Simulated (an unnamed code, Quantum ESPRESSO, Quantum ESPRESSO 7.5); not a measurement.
# Complex bands of KF, rock salt type, lattice constant set to 5.42 Å

Wanted: the complex band structure of KF, rock salt type, lattice constant set to 5.42 Å, as for a tunnel barrier.

Method: plane-wave DFT, PBE, GBRV ultrasoft pseudopotentials (cross-check by the unnamed code with PAW datasets), in Quantum ESPRESSO 7.5.

The structure was built from a prototype and need not be the compound's stable phase.

**1. Set-up**

It takes space group Fm-3m (No. 225, cubic). Conventional cell: a = 5.420 Å, b = 5.420 Å, c = 5.420 Å, α = 90.00°, β = 90.00°, γ = 90.00°. K has 6 F at 2.71 Å nearest. Nearest to F lie 6 K at 2.71 Å. Farther neighbours and most contacts between anions are not listed.

**2. Ground state**

pwcond needs a cell whose third axis lies along the current and stands perpendicular to the other two.

File scf.in:

```
&control
  prefix = 'scf'
  outdir = './out'
  pseudo_dir = './pseudo'
  calculation = 'scf'
  tprnfor = .true.
/
&system
  ibrav = 0
  nat = 4
  ntyp = 2
  ecutwfc = 40
  ecutrho = 200
  occupations = 'fixed'
  nbnd = 20
/
&electrons
  conv_thr = 1e-09
  mixing_beta = 0.6
  electron_maxstep = 120
/
ATOMIC_SPECIES
  K   39.0983  k_pbe_v1.4.uspp.F.UPF
  F   18.9984  f_pbe_v1.4.uspp.F.UPF
CELL_PARAMETERS angstrom
  3.83251875403109 0.00000000000000 0.00000000000000
  0.00000000000000 3.83251875403109 0.00000000000000
  0.00000000000000 0.00000000000000 5.42000000000000
ATOMIC_POSITIONS crystal
  K   0.000000000000 0.000000000000 0.000000000000
  F   0.500000000000 0.500000000000 0.000000000000
  K   0.500000000000 0.500000000000 0.500000000000
  F   0.000000000000 0.000000000000 0.500000000000
K_POINTS automatic
  6 6 6 0 0 0
```

Command:

```bash
OMP_NUM_THREADS=1 mpirun -n 2 pw.x -nk 2 -in scf.in > scf.out
```

Log:

```text
Program PWSCF v.7.5 starts
[citation notice left out]

     Parallel version (MPI & OpenMP), running on       2 processor cores
     Number of MPI processes:                 2
     Threads/MPI process:                     1

     MPI processes distributed on     1 nodes
[...]
Current dimensions of program PWSCF are:
     Max number of different atomic species (ntypx) = 10
     Max number of k-points (npk) =  40000
     Max angular momentum in pseudopotentials (lmaxx) =  4
     Found identity + ( -0.5000 -0.5000 -0.5000) symmetry
     This is a supercell, fractional translations are disabled
     Message from routine setup:
     using ibrav=0 with symmetry is DISCOURAGED, use correct ibrav instead

     K-points division:     npool     =       2
     Subspace diagonalization in iterative solution of the eigenvalue problem:
     a serial algorithm will be used

     G-vector sticks info
     --------------------
     sticks:   dense  smooth     PW     G-vecs:    dense   smooth      PW
     Sum         845     673    213                25739    18433    3059

     Using Slab Decomposition

     bravais-lattice index     =            0
     lattice parameter (alat)  =       7.2424  a.u.
     unit-cell volume          =     537.2352 (a.u.)^3
     number of atoms/cell      =            4
     number of atomic types    =            2
     number of electrons       =        32.00
     number of Kohn-Sham states=           20
     kinetic-energy cutoff     =      40.0000  Ry
     charge density cutoff     =     200.0000  Ry
     scf convergence threshold =      1.0E-09
     mixing beta               =       0.6000
     number of iterations used =            8  plain     mixing
     Exchange-correlation=  SLA  PW   PBX  PBC
                           (   1   4   3   4   0   0   0)

     celldm(1)=   7.242411  celldm(2)=   0.000000  celldm(3)=   0.000000
     celldm(4)=   0.000000  celldm(5)=   0.000000  celldm(6)=   0.000000

     crystal axes: (cart. coord. in units of alat)
               a(1) = (   1.000000   0.000000   0.000000 )
               a(2) = (   0.000000   1.000000   0.000000 )
               a(3) = (   0.000000   0.000000   1.414214 )

     reciprocal axes: (cart. coord. in units 2 pi/alat)
               b(1) = (  1.000000  0.000000  0.000000 )
               b(2) = (  0.000000  1.000000  0.000000 )
               b(3) = (  0.000000  0.000000  0.707107 )

     PseudoPot. # 1 for K  read from file:
     ./pseudo/k_pbe_v1.4.uspp.F.UPF
     Pseudo is Ultrasoft + core correction, Zval =  9.0
     Generated by new atomic code, or converted to UPF format
     Using radial grid of  841 points,  6 beta functions with:
                l(1) =   0
                l(2) =   0
                l(3) =   1
                l(4) =   1
                l(5) =   2
                l(6) =   2
     Q(r) pseudized with  6 coefficients,  rinner =    1.500   1.500   1.500
                                                       1.500   1.500

     PseudoPot. # 2 for F  read from file:
     ./pseudo/f_pbe_v1.4.uspp.F.UPF
     Pseudo is Ultrasoft, Zval =  7.0
     Generated by new atomic code, or converted to UPF format
     Using radial grid of  799 points,  4 beta functions with:
                l(1) =   0
                l(2) =   0
                l(3) =   1
                l(4) =   1
     Q(r) pseudized with  8 coefficients,  rinner =    0.950   0.950   0.950

     atomic species   valence    mass     pseudopotential
     K                 9.00    39.09830     K ( 1.00)
     F                 7.00    18.99840     F ( 1.00)

     16 Sym. Ops., with inversion, found

   Cartesian axes

     site n.     atom                  positions (alat units)
         1        K      tau(   1) = (   0.0000000   0.0000000   0.0000000  )
         2        F      tau(   2) = (   0.5000000   0.5000000   0.0000000  )
         3        K      tau(   3) = (   0.5000000   0.5000000   0.7071068  )
         4        F      tau(   4) = (   0.0000000   0.0000000   0.7071068  )

     number of k points=    40
                       cart. coord. in units 2pi/alat
        k(    1) = (   0.0000000   0.0000000   0.0000000), wk =   0.0092593
        k(    2) = (   0.0000000   0.0000000   0.1178511), wk =   0.0185185
        k(    3) = (   0.0000000   0.0000000   0.2357023), wk =   0.0185185
        k(    4) = (   0.0000000   0.0000000  -0.3535534), wk =   0.0092593
        k(    5) = (   0.0000000   0.1666667   0.0000000), wk =   0.0370370
        k(    6) = (   0.0000000   0.1666667   0.1178511), wk =   0.0740741
        k(    7) = (   0.0000000   0.1666667   0.2357023), wk =   0.0740741
        k(    8) = (   0.0000000   0.1666667  -0.3535534), wk =   0.0370370
        k(    9) = (   0.0000000   0.3333333   0.0000000), wk =   0.0370370
        k(   10) = (   0.0000000   0.3333333   0.1178511), wk =   0.0740741
[...]
k(   40) = (  -0.5000000  -0.5000000  -0.3535534), wk =   0.0092593

     Dense  grid:    25739 G-vectors     FFT dimensions: (  36,  36,  48)

     Smooth grid:    18433 G-vectors     FFT dimensions: (  30,  30,  45)

     Estimated max dynamical RAM per process >      72.02 MB

     Estimated total dynamical RAM >     137.75 MB

     Initial potential from superposition of free atoms

     starting charge      30.9932, renormalised to      32.0000
     Starting wfcs are   24 randomized atomic wfcs

     total cpu time spent up to now is        0.8 secs

     per-process dynamical memory:    37.2 Mb

     Self-consistent Calculation

     iteration #  1     ecut=    40.00 Ry     beta= 0.60
     Davidson diagonalization with overlap
     ethr =  1.00E-02,  avg # of iterations =  6.6

     total cpu time spent up to now is        2.3 secs

     total energy              =    -211.51070215 Ry
     estimated scf accuracy    <       0.32263258 Ry

     iteration #  2     ecut=    40.00 Ry     beta= 0.60
[...]
total energy              =    -211.63996358 Ry
     estimated scf accuracy    <       0.30945528 Ry

     iteration #  3     ecut=    40.00 Ry     beta= 0.60
[...]
total energy              =    -211.68759181 Ry
     estimated scf accuracy    <       0.00737252 Ry

     iteration #  4     ecut=    40.00 Ry     beta= 0.60
[...]
c_bands:  1 eigenvalues not converged
[...]
total energy              =    -211.69203805 Ry
     estimated scf accuracy    <       0.00298493 Ry

     iteration #  5     ecut=    40.00 Ry     beta= 0.60
[...]
total energy              =    -211.69317622 Ry
     estimated scf accuracy    <       0.00097883 Ry

     iteration #  6     ecut=    40.00 Ry     beta= 0.60
[...]
total energy              =    -211.69321993 Ry
     estimated scf accuracy    <       0.00017032 Ry

     iteration #  7     ecut=    40.00 Ry     beta= 0.60
[...]
total energy              =    -211.69324277 Ry
     estimated scf accuracy    <       0.00001446 Ry

     iteration #  8     ecut=    40.00 Ry     beta= 0.60
[...]
total energy              =    -211.69325172 Ry
     estimated scf accuracy    <       0.00000116 Ry

     iteration #  9     ecut=    40.00 Ry     beta= 0.60
[...]
total energy              =    -211.69325199 Ry
     estimated scf accuracy    <       0.00000009 Ry

     iteration # 10     ecut=    40.00 Ry     beta= 0.60
[...]
total energy              =    -211.69325206 Ry
     estimated scf accuracy    <       0.00000001 Ry

     iteration # 11     ecut=    40.00 Ry     beta= 0.60
[...]
total energy              =    -211.69325206 Ry
     estimated scf accuracy    <          7.0E-09 Ry

     iteration # 12     ecut=    40.00 Ry     beta= 0.60
[...]
End of self-consistent calculation

          k = 0.0000 0.0000 0.0000 (  2301 PWs)   bands (ev):

   -25.0354 -24.9408 -17.4179 -17.4091  -8.7924  -8.4913  -8.4913  -8.3061
    -8.3061  -8.3060   0.9925   1.1575   1.1575   1.2221   1.2222   1.2222
     7.1786   9.4021  11.3029  11.7913

          k = 0.0000 0.0000 0.1179 (  2309 PWs)   bands (ev):

   -25.0287 -24.9467 -17.4225 -17.4147  -8.7356  -8.4783  -8.4783  -8.3192
    -8.3192  -8.3134   0.9288   1.1084   1.1578   1.1578   1.2130   1.2130
     7.4262   9.5119  10.8348  11.5346

          k = 0.0000 0.0000 0.2357 (  2304 PWs)   bands (ev):

   -25.0105 -24.9631 -17.4311 -17.4264  -8.5970  -8.4447  -8.4447  -8.3526
    -8.3526  -8.3507   0.8065   0.8905   1.1609   1.1609   1.1924   1.1924
     8.0690   9.8329   9.9097  10.9561

          k = 0.0000 0.0000-0.3536 (  2348 PWs)   bands (ev):

   -24.9864 -24.9863 -17.4338 -17.4338  -8.4489  -8.4489  -8.3995  -8.3995
    -8.3995  -8.3995   0.7662   0.7662   1.1721   1.1721   1.1721   1.1721
     8.9377   8.9377  10.3370  10.3370

          k = 0.0000 0.1667 0.0000 (  2311 PWs)   bands (ev):

   -25.0223 -24.9402 -17.4279 -17.4203  -8.7531  -8.5029  -8.4645  -8.3416
    -8.3321  -8.3053   1.0021   1.0264   1.0556   1.0970   1.1492   1.2030
     7.6651   9.7445  11.6793  12.1391

          k = 0.0000 0.1667 0.1179 (  2316 PWs)   bands (ev):

   -25.0163 -24.9452 -17.4326 -17.4258  -8.7034  -8.4888  -8.4537  -8.3703
    -8.3161  -8.3160   0.9157   1.0036   1.0449   1.0962   1.1408   1.1409
     7.8951   9.8403  11.0871  11.4110

[...]
highest occupied, lowest unoccupied level (ev):     1.2222    7.1786

!    total energy              =    -211.69325206 Ry
     estimated scf accuracy    <          8.5E-12 Ry

     The total energy is the sum of the following terms:
     one-electron contribution =     -91.02739633 Ry
     hartree contribution      =      59.62207061 Ry
     xc contribution           =     -37.09014915 Ry
     ewald contribution        =    -143.19777718 Ry

     convergence has been achieved in  12 iterations

     Forces acting on atoms (cartesian axes, Ry/au):

     atom    1 type  1   force =     0.00000000    0.00000000    0.00000000
     atom    2 type  2   force =     0.00000000    0.00000000    0.00000000
     atom    3 type  1   force =     0.00000000    0.00000000    0.00000000
     atom    4 type  2   force =     0.00000000    0.00000000    0.00000000

     Total force =     0.000000     Total SCF correction =     0.000000

[...]
=------------------------------------------------------------------------------=
   JOB DONE.
=------------------------------------------------------------------------------=
```

Run time: 19 s. Hardware: 2 MPI ranks of Arm Neoverse V2, shared host; peak memory 0.17 GiB; 38 s of CPU time.

Numbers from this step:

| Quantity | Value |
| --- | --- |
| free energy | -2880.2334 eV |
| valence top, on the run's zero | 1.222 eV |
| conduction bottom, on the run's zero | 7.179 eV |
| gap by band count | 5.956 eV |

The run needed 12 iterations to bring the estimated error under 1e-09 Ry.

(Continued in part 2 of 3.)

[Logs are printed without paths, hosts, clocks, repeated set-up lines and the standing remarks that a program may print on its own settings, such as how far it seeks lower states.]

[Hosts, paths, dates, database ids (printed as entryN), source tags and the programs' standing remarks are cut or masked in the printed files.]

[Maps of the electrostatic potential energy from the unnamed code leave out the sawtooth potential of an applied field or a dipole correction, so their vacuum need not be flat; planar profiles and work functions include it.]
